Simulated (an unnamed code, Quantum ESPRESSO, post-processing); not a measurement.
# 2H-TiCl2, 1 layer in a field-effect set-up, part 5 of 7

Aim: where the induced charge goes and how the bands change when 2H-TiCl2, 1 layer is doped by a gate.

Quantum ESPRESSO 7.5; plane-wave DFT, PBEsol, GBRV ultrasoft pseudopotentials; geometry by the unnamed code with PAW datasets.

So far. Step 7 (SCF with pw.x: charge -0.0395 e against a gate): The run needed 14 iterations to bring the estimated error under 1e-07 Ry. Step 8 (Valence density): The density integrates to 26.039 electrons, as the 26.04 of the input ask.

## (11) SCF with pw.x: charge 0.0395 e against a gate

The input, g2.in:

```
&control
  prefix = 'g2'
  outdir = './out'
  pseudo_dir = './pseudo'
  calculation = 'scf'
  tprnfor = .true.
  tefield = .true.
  dipfield = .true.
  gate = .true.
/
&system
  ibrav = 0
  nat = 3
  ntyp = 2
  ecutwfc = 40
  ecutrho = 200
  occupations = 'smearing'
  smearing = 'fd'
  degauss = 0.004
  edir = 3
  emaxpos = 0.217081
  eopreg = 0.01
  eamp = 0.0
  zgate = 0.229081
  block = .true.
  block_1 = 0.150088
  block_2 = 0.308074
  block_height = 2.0
  tot_charge = 0.0395
  nbnd = 19
/
&electrons
  conv_thr = 1e-07
  mixing_beta = 0.4
  electron_maxstep = 120
  mixing_mode = 'local-TF'
  startingpot = 'file'
/
ATOMIC_SPECIES
  Cl  35.4500  cl_pbesol_v1.4.uspp.F.UPF
  Ti  47.8670  ti_pbesol_v1.4.uspp.F.UPF
CELL_PARAMETERS angstrom
  3.27674852667764 0.00000000000000 0.00000000000000
  -1.63837426333882 2.83774746591607 0.00000000000000
  0.00000000000000 0.00000000000000 25.31856245310000
ATOMIC_POSITIONS crystal
  Cl  0.333333333333 0.666666666667 0.437464339022
  Ti  0.000000000000 -0.000000000000 0.499999983291
  Cl  0.333333333333 0.666666666667 0.562535677687
K_POINTS automatic
  12 12 1 0 0 0
```

Started as:

```bash
> cp -r out/g1.save out/g2.save
> OMP_NUM_THREADS=1 mpirun -n 4 pw.x -nk 4 -in g2.in > g2.out
```

Output:

```text
[banner, memory and clock lines left out]
Program PWSCF v.7.5 starts
[...]
Message from routine setup:
[...]
number of electrons       =        25.96
     number of Kohn-Sham states=           19
     kinetic-energy cutoff     =      40.0000  Ry
     charge density cutoff     =     200.0000  Ry
[...]
number of k points=    19  Fermi-Dirac smearing, width (Ry)=  0.0040
[...]
Dense  grid:    75695 G-vectors     FFT dimensions: (  27,  27, 216)
[...]
The initial density is read from file :
[...]
negative rho (up, down):  3.373E-02 0.000E+00
[...]
Starting wfcs are   18 randomized atomic wfcs +    1 random wfcs
[...]
negative rho (up, down):  3.308E-02 0.000E+00
[...]
estimated scf accuracy    <       0.20453264 Ry
[...]
negative rho (up, down):  3.402E-02 0.000E+00
[...]
estimated scf accuracy    <       0.10883315 Ry
[...]
negative rho (up, down):  3.650E-02 0.000E+00
[...]
estimated scf accuracy    <       0.02392087 Ry
[...]
negative rho (up, down):  3.642E-02 0.000E+00
[...]
estimated scf accuracy    <       0.00334959 Ry
[...]
negative rho (up, down):  3.501E-02 0.000E+00
[...]
estimated scf accuracy    <       0.00119352 Ry
[...]
negative rho (up, down):  3.422E-02 0.000E+00
[...]
estimated scf accuracy    <       0.00066372 Ry
[...]
negative rho (up, down):  3.279E-02 0.000E+00
[...]
estimated scf accuracy    <       0.00051422 Ry
[...]
negative rho (up, down):  3.230E-02 0.000E+00
[...]
estimated scf accuracy    <       0.00074839 Ry
[...]
negative rho (up, down):  3.250E-02 0.000E+00
[...]
estimated scf accuracy    <       0.00059241 Ry
[...]
negative rho (up, down):  3.227E-02 0.000E+00
[...]
estimated scf accuracy    <       0.00019886 Ry
[...]
negative rho (up, down):  3.316E-02 0.000E+00
[...]
estimated scf accuracy    <       0.00020925 Ry
[...]
negative rho (up, down):  3.370E-02 0.000E+00
[...]
estimated scf accuracy    <       0.00003414 Ry
[...]
negative rho (up, down):  3.388E-02 0.000E+00
[...]
estimated scf accuracy    <       0.00003553 Ry
[...]
negative rho (up, down):  3.391E-02 0.000E+00
[...]
estimated scf accuracy    <       0.00000265 Ry
[...]
negative rho (up, down):  3.392E-02 0.000E+00
[...]
estimated scf accuracy    <       0.00000080 Ry
[...]
negative rho (up, down):  3.393E-02 0.000E+00
[...]
estimated scf accuracy    <       0.00000015 Ry
[...]
negative rho (up, down):  3.393E-02 0.000E+00
[...]
Total length         47.3667 bohr
[...]
estimated scf accuracy    <       0.00000010 Ry
[...]
negative rho (up, down):  3.395E-02 0.000E+00
[...]
Computed dipole along edir(3) :
[...]
Dipole                0.3414 Ry au,          0.8677 Debye
        Dipole field          0.0027 Ry au,
        Potential amp.       -0.2558 Ry
        Total length         47.3667 bohr
[...]
the Fermi energy is    -1.4627 ev
!    total energy              =    -182.78610131 Ry
     estimated scf accuracy    <       0.00000003 Ry
     smearing contrib. (-TS)   =      -0.00039121 Ry
     internal energy E=F+TS    =    -182.78571010 Ry
[...]
one-electron contribution =   -1448.44568918 Ry
     hartree contribution      =     723.20993781 Ry
     xc contribution           =     -36.65099118 Ry
     ewald contribution        =     575.46157716 Ry
     electric field correction =       0.00092169 Ry
     gate field correction     =       3.63853360 Ry
     convergence has been achieved in  18 iterations
     negative rho (up, down):  3.395E-02 0.000E+00
[...]
Total force =     0.022013     Total SCF correction =     0.000659
[...]
```

This step gave:

```
Fermi energy : -1.463 eV
```

## (12) Density by pp.x

The input, g2.rho.in:

```
&inputpp
  prefix = 'g2'
  outdir = './out'
  filplot = 'g2.rho.dat'
  plot_num = 0
/
```

Started as:

```bash
> OMP_NUM_THREADS=1 mpirun -n 4 pp.x -in g2.rho.in > g2.rho.out
```

Numbers from this step:

* electrons by integration: 25.96 e

## (13) Potential by pp.x

plot_num = 11 writes the bare and Hartree potential. It leaves out exchange and correlation, which fade slowly, so it flattens close to the surface.

The input, g2.pot.in:

```
&inputpp
  prefix = 'g2'
  outdir = './out'
  filplot = 'g2.pot.dat'
  plot_num = 11
/
```

Started as:

```bash
> OMP_NUM_THREADS=1 mpirun -n 4 pp.x -in g2.pot.in > g2.pot.out
```

## (14) Bands along a path: charge 0.0395 e against a gate

The input, g2.bands.in:

```
&control
  prefix = 'g2.bands'
  outdir = './out'
  pseudo_dir = './pseudo'
  calculation = 'bands'
  tefield = .true.
  dipfield = .true.
  gate = .true.
/
&system
  ibrav = 0
  nat = 3
  ntyp = 2
  ecutwfc = 40
  ecutrho = 200
  occupations = 'smearing'
  smearing = 'fd'
  degauss = 0.004
  edir = 3
  emaxpos = 0.217081
  eopreg = 0.01
  eamp = 0.0
  zgate = 0.229081
  block = .true.
  block_1 = 0.150088
  block_2 = 0.308074
  block_height = 2.0
  tot_charge = 0.0395
  nbnd = 19
/
&electrons
  conv_thr = 1e-07
  mixing_beta = 0.4
  electron_maxstep = 120
  mixing_mode = 'local-TF'
/
ATOMIC_SPECIES
  Cl  35.4500  cl_pbesol_v1.4.uspp.F.UPF
  Ti  47.8670  ti_pbesol_v1.4.uspp.F.UPF
CELL_PARAMETERS angstrom
  3.27674852667764 0.00000000000000 0.00000000000000
  -1.63837426333882 2.83774746591607 0.00000000000000
  0.00000000000000 0.00000000000000 25.31856245310000
ATOMIC_POSITIONS crystal
  Cl  0.333333333333 0.666666666667 0.437464339022
  Ti  0.000000000000 -0.000000000000 0.499999983291
  Cl  0.333333333333 0.666666666667 0.562535677687
K_POINTS crystal_b
4
  0.0000000000 0.0000000000 0.0000000000 14
  0.5000000000 0.0000000000 0.0000000000 14
  0.3333333333 0.3333333333 0.0000000000 14
  0.0000000000 0.0000000000 0.0000000000 1
```

Started as:

```bash
> cp -r out/g2.save out/g2.bands.save
> cp out/g2.xml out/g2.bands.xml
> OMP_NUM_THREADS=1 mpirun -n 4 pw.x -nk 4 -in g2.bands.in > g2.bands.out
```

Output:

```text
[banner, memory and clock lines left out]
Program PWSCF v.7.5 starts
[citation notice left out]

[...]
Message from routine setup:
[...]
bravais-lattice index     =            0
     lattice parameter (alat)  =       6.1922  a.u.
     unit-cell volume          =    1588.7388 (a.u.)^3
     number of atoms/cell      =            3
     number of atomic types    =            2
     number of electrons       =        25.96
     number of Kohn-Sham states=           19
     kinetic-energy cutoff     =      40.0000  Ry
     charge density cutoff     =     200.0000  Ry
     Exchange-correlation= SLA  PW   PSX  PSC
                           (   1   4  10   8   0   0   0)

[...]
PseudoPot. # 1 for Cl read from file:
     ./pseudo/cl_pbesol_v1.4.uspp.F.UPF
     Pseudo is Ultrasoft + core correction, Zval =  7.0
     Generated by new atomic code, or converted to UPF format
     Using radial grid of  909 points,  6 beta functions with:
                l(1) =   0
                l(2) =   0
                l(3) =   1
                l(4) =   1
                l(5) =   2
                l(6) =   2
     Q(r) pseudized with  8 coefficients,  rinner =    1.300   1.300   1.300
                                                       1.300   1.300

     PseudoPot. # 2 for Ti read from file:
     ./pseudo/ti_pbesol_v1.4.uspp.F.UPF
     Pseudo is Ultrasoft + core correction, Zval = 12.0
     Generated by new atomic code, or converted to UPF format
     Using radial grid of  851 points,  6 beta functions with:
                l(1) =   0
                l(2) =   0
                l(3) =   1
                l(4) =   1
                l(5) =   2
                l(6) =   2
     Q(r) pseudized with  6 coefficients,  rinner =    1.000   1.000   1.000
                                                       1.000   1.000

     atomic species   valence    mass     pseudopotential
     Cl                7.00    35.45000     Cl( 1.00)
     Ti               12.00    47.86700     Ti( 1.00)

      6 Sym. Ops. (no inversion) found

                                    s                        frac. trans.

      isym =  1     identity

 cryst.   s( 1) = (     1          0          0      )
                  (     0          1          0      )
                  (     0          0          1      )

 cart.    s( 1) = (  1.0000000 -0.0000000  0.0000000 )
                  (  0.0000000  1.0000000  0.0000000 )
                  (  0.0000000  0.0000000  1.0000000 )

      isym =  2     120 deg rotation - cryst. axis [0,0,1]

 cryst.   s( 2) = (     0          1          0      )
                  (    -1         -1          0      )
                  (     0          0          1      )

 cart.    s( 2) = ( -0.5000000 -0.8660254  0.0000000 )
                  (  0.8660254 -0.5000000  0.0000000 )
                  (  0.0000000  0.0000000  1.0000000 )

      isym =  3     120 deg rotation - cryst. axis [0,0,-1]

 cryst.   s( 3) = (    -1         -1          0      )
                  (     1          0          0      )
                  (     0          0          1      )

 cart.    s( 3) = ( -0.5000000  0.8660254  0.0000000 )
                  ( -0.8660254 -0.5000000  0.0000000 )
                  (  0.0000000  0.0000000  1.0000000 )

      isym =  4     inv. 180 deg rotation - cart. axis [1,0,0]

 cryst.   s( 4) = (    -1          0          0      )
                  (     1          1          0      )
                  (     0          0          1      )

 cart.    s( 4) = ( -1.0000000 -0.0000000  0.0000000 )
                  (  0.0000000  1.0000000  0.0000000 )
                  (  0.0000000  0.0000000  1.0000000 )

      isym =  5     inv. 180 deg rotation - cryst. axis [0,1,0]

 cryst.   s( 5) = (     1          1          0      )
                  (     0         -1          0      )
                  (     0          0          1      )

 cart.    s( 5) = (  0.5000000  0.8660254  0.0000000 )
                  (  0.8660254 -0.5000000  0.0000000 )
                  (  0.0000000  0.0000000  1.0000000 )

      isym =  6     inv. 180 deg rotation - cryst. axis [1,1,0]

 cryst.   s( 6) = (     0         -1          0      )
                  (    -1          0          0      )
                  (     0          0          1      )

 cart.    s( 6) = (  0.5000000 -0.8660254  0.0000000 )
                  ( -0.8660254 -0.5000000  0.0000000 )
                  (  0.0000000  0.0000000  1.0000000 )

[...]
number of k points=    43  Fermi-Dirac smearing, width (Ry)=  0.0040
[...]
Dense  grid:    75695 G-vectors     FFT dimensions: (  27,  27, 216)

     Smooth grid:    54385 G-vectors     FFT dimensions: (  25,  25, 200)

     Adding charged plate to compensate the charge of the system - add_gatefield
     see PRB 89, 245406 (2014), works only for 2D systems perpendicular to z
                                i.e. 3rd lattice vector is (0,0,c)

        prefactor of the potential in [Ha a.u.]:     0.007474
               position of the gate within cell:     0.22908
         ion-gate + gate-gate contribution to the total energy:     3.638534
                         gate-gate contribution:     0.002354

        Adding potential to prevent charge spilling into region of the gate
        Potential is linearly increased and decreased within the first/last eopreg of block_size
        block_size =  0.15799 in units of unit cell length
        block_height =  2.00000 in Ry

     The potential is recalculated from file :
     ./out/g2.bands.save/charge-density

     negative rho (up, down):  3.395E-02 0.000E+00

     Adding external electric field

     Computed dipole along edir(3) :
        Elec. dipole         -2.1805 Ry au,         -5.5422 Debye
        Ion. dipole          -2.1778 Ry au,         -5.5354 Debye
        Dipole                0.3414 Ry au,          0.8677 Debye
        Dipole field          0.0027 Ry au,

        Potential amp.       -0.2558 Ry
        Total length         47.3667 bohr

     Starting wfcs are   18 randomized atomic wfcs +    1 random wfcs

     Band Structure Calculation
     Davidson diagonalization with overlap

     Computing kpt #:     1  of    11 on this pool

     Computing kpt #:     2  of    11 on this pool

     Computing kpt #:     3  of    11 on this pool

     Computing kpt #:     4  of    11 on this pool

     Computing kpt #:     5  of    11 on this pool

     Computing kpt #:     6  of    11 on this pool

     Computing kpt #:     7  of    11 on this pool

     Computing kpt #:     8  of    11 on this pool

     Computing kpt #:     9  of    11 on this pool

     Computing kpt #:    10  of    11 on this pool

     Computing kpt #:    11  of    11 on this pool

     ethr =  3.85E-10,  avg # of iterations = 59.0

     End of band structure calculation

          k = 0.0000 0.0000 0.0000 (  6817 PWs)   bands (ev):

   -58.7315 -35.2020 -34.9913 -34.9913 -19.1641 -18.5121  -8.5205  -6.0539
    -5.4683  -5.4683  -5.0531  -5.0531  -1.5686  -0.3974  -0.3974  -0.1667
    -0.1667   1.6699   2.1711

          k = 0.0357 0.0206 0.0000 (  6815 PWs)   bands (ev):

   -58.7313 -35.2014 -34.9938 -34.9918 -19.1533 -18.5056  -8.5065  -6.0585
    -5.5252  -5.4700  -5.0927  -5.0705  -1.5744  -0.4046  -0.3939  -0.1699
    -0.1497   1.7262   2.2013

[...]
```

Read from the output:

```
valence top, on the run's zero       : -1.423 eV
conduction bottom, on the run's zero : -0.4640 eV
gap by band count                    : 0.9588 eV
```

Band numbers count within the set of bands kept for display. The electronic bands at the labelled points (eV, zero at the Fermi level; # counts the bands kept):

```tsv
point	#4	#5	#6	#7	#8	#9	#10	#11
Γ	-4.01	-3.59	-3.59	-0.11	1.07	1.07	1.30	1.30
halfway	-4.39	-4.24	-4.04	-0.53	1.21	1.32	1.53	1.84
M	-4.71	-4.40	-4.16	-0.83	1.84	1.88	2.03	2.18
halfway	-5.16	-4.97	-4.40	-0.41	1.56	1.98	2.04	2.28
K	-5.81	-5.53	-4.42	0.04	1.28	1.85	2.14	2.49
halfway	-4.77	-4.38	-4.18	-0.50	1.08	1.55	1.60	2.02
Γ	-4.01	-3.59	-3.59	-0.11	1.07	1.07	1.30	1.30
```

An edge by band count lies at the Fermi level or within reach of the smearing, so that band is partly filled.

Along this path the valence top lies at K and the conduction bottom between K and Γ.

## (15) Induced charge

The planar mean by z:

```tsv
z (Å)	planar mean (e/Å³)
5	-1.3e-8
6	-3.5e-7
7	-5.1e-6
8	-4.8e-5
9	-4.1e-4
10	-0.00256
11	-0.00108
12	7.9e-4
13	-2.0e-4
14	7.7e-5
15	1.7e-5
16	-3.2e-6
17	-1.3e-6
18	-2.7e-7
```

The running integral, electrons below z by z:

```tsv
z (Å)	running integral, electrons below z (e/Å²)
6.0	-2.1e-7
6.5	-6.8e-7
7.0	-2.3e-6
7.5	-8.1e-6
8.0	-2.5e-5
8.5	-7.2e-5
9.0	-2.1e-4
9.5	-6.3e-4
10.0	-0.00165
10.5	-0.00300
11.0	-0.00373
11.5	-0.00394
12.0	-0.00357
12.5	-0.00370
13.0	-0.00426
13.5	-0.00430
14.0	-0.00426
14.5	-0.00425
15.0	-0.00425
15.5	-0.00424
16.0	-0.00424
16.5	-0.00425
17.0	-0.00425
17.5	-0.00425
18.0	-0.00425
18.5	-0.00425
19.0	-0.00425
19.5	-0.00425
20.0	-0.00425
20.5	-0.00425
21.0	-0.00425
21.5	-0.00425
22.0	-0.00425
22.5	-0.00425
23.0	-0.00425
23.5	-0.00425
24.0	-0.00425
24.5	-0.00425
25.0	-0.00425
```

## (16) Self-consistent run: charge -0.0987 e against a gate

g3.in, as its differences from the input of step 11:

```diff
@@ -1,3 +1,3 @@
 &control
-  prefix = 'g2'
+  prefix = 'g3'
   outdir = './out'
@@ -28,3 +28,3 @@
   block_height = 2.0
-  tot_charge = 0.0395
+  tot_charge = -0.0987
   nbnd = 19
```

Started as:

```bash
> cp -r out/g2.save out/g3.save
> OMP_NUM_THREADS=1 mpirun -n 4 pw.x -nk 4 -in g3.in > g3.out
```

Output:

```text
[banner, memory and clock lines left out]
Program PWSCF v.7.5 starts
[...]
Message from routine setup:
[...]
number of electrons       =        26.10
     number of Kohn-Sham states=           19
     kinetic-energy cutoff     =      40.0000  Ry
     charge density cutoff     =     200.0000  Ry
[...]
number of k points=    19  Fermi-Dirac smearing, width (Ry)=  0.0040
[...]
Dense  grid:    75695 G-vectors     FFT dimensions: (  27,  27, 216)
[...]
The initial density is read from file :
[...]
negative rho (up, down):  3.413E-02 0.000E+00
[...]
Starting wfcs are   18 randomized atomic wfcs +    1 random wfcs
[...]
negative rho (up, down):  6.753E-02 0.000E+00
[...]
estimated scf accuracy    <       2.12437295 Ry
[...]
negative rho (up, down):  6.690E-02 0.000E+00
[...]
estimated scf accuracy    <       0.22611909 Ry
[...]
negative rho (up, down):  5.955E-02 0.000E+00
[...]
estimated scf accuracy    <       0.07094706 Ry
[...]
negative rho (up, down):  6.011E-02 0.000E+00
[...]
estimated scf accuracy    <       0.15764898 Ry
[...]
negative rho (up, down):  5.172E-02 0.000E+00
[...]
estimated scf accuracy    <       0.23133885 Ry
[...]
negative rho (up, down):  4.945E-02 0.000E+00
[...]
estimated scf accuracy    <       0.08976824 Ry
[...]
negative rho (up, down):  4.625E-02 0.000E+00
[...]
estimated scf accuracy    <       0.00195943 Ry
[...]
negative rho (up, down):  3.979E-02 0.000E+00
[...]
estimated scf accuracy    <       0.00137249 Ry
[...]
negative rho (up, down):  3.876E-02 0.000E+00
[...]
estimated scf accuracy    <       0.00076974 Ry
[...]
negative rho (up, down):  3.747E-02 0.000E+00
[...]
estimated scf accuracy    <       0.00020907 Ry
[...]
negative rho (up, down):  3.730E-02 0.000E+00
[...]
estimated scf accuracy    <       0.00018960 Ry
[...]
negative rho (up, down):  3.634E-02 0.000E+00
[...]
estimated scf accuracy    <       0.00011983 Ry
[...]
negative rho (up, down):  3.530E-02 0.000E+00
[...]
estimated scf accuracy    <       0.00009689 Ry
[...]
negative rho (up, down):  3.488E-02 0.000E+00
[...]
estimated scf accuracy    <       0.00006340 Ry
[...]
negative rho (up, down):  3.467E-02 0.000E+00
[...]
estimated scf accuracy    <       0.00003268 Ry
[...]
negative rho (up, down):  3.464E-02 0.000E+00
[...]
estimated scf accuracy    <       0.00001164 Ry
[...]
negative rho (up, down):  3.466E-02 0.000E+00
[...]
estimated scf accuracy    <       0.00001151 Ry
[...]
negative rho (up, down):  3.444E-02 0.000E+00
[...]
estimated scf accuracy    <       0.00001006 Ry
[...]
negative rho (up, down):  3.418E-02 0.000E+00
[...]
estimated scf accuracy    <       0.00000598 Ry
[...]
negative rho (up, down):  3.390E-02 0.000E+00
[...]
estimated scf accuracy    <       0.00000244 Ry
[...]
negative rho (up, down):  3.380E-02 0.000E+00
[...]
estimated scf accuracy    <       0.00000101 Ry
[...]
negative rho (up, down):  3.372E-02 0.000E+00
[...]
estimated scf accuracy    <       0.00000055 Ry
[...]
negative rho (up, down):  3.372E-02 0.000E+00
[...]
Total length         47.3667 bohr
[...]
estimated scf accuracy    <       0.00000011 Ry
[...]
negative rho (up, down):  3.372E-02 0.000E+00
[...]
Computed dipole along edir(3) :
[...]
Dipole               -0.8291 Ry au,         -2.1074 Debye
        Dipole field         -0.0066 Ry au,
        Potential amp.        0.6213 Ry
        Total length         47.3667 bohr
[...]
the Fermi energy is     0.5327 ev
!    total energy              =    -193.62850843 Ry
     estimated scf accuracy    <       0.00000004 Ry
     smearing contrib. (-TS)   =      -0.00106882 Ry
     internal energy E=F+TS    =    -193.62743961 Ry
[...]
one-electron contribution =   -1451.77539778 Ry
     hartree contribution      =     728.47476897 Ry
     xc contribution           =     -36.74326026 Ry
     ewald contribution        =     575.46157716 Ry
     electric field correction =       0.00543754 Ry
     gate field correction     =      -9.05056525 Ry
     convergence has been achieved in  24 iterations
     negative rho (up, down):  3.372E-02 0.000E+00
[...]
Total force =     0.015280     Total SCF correction =     0.000544
[...]
```

Read from the output:

```
Fermi energy : 0.5327 eV
```

(Continued in part 6 of 7.)

[Logs are printed without paths, hosts, clocks, repeated set-up lines and the standing remarks that a program may print on its own settings, such as how far it seeks lower states.]

[Hosts, paths, dates, database ids (printed as entryN), source tags and the programs' standing remarks are cut or masked in the printed files.]

[Maps of the electrostatic potential energy from the unnamed code leave out the sawtooth potential of an applied field or a dipole correction, so their vacuum need not be flat; planar profiles and work functions include it.]
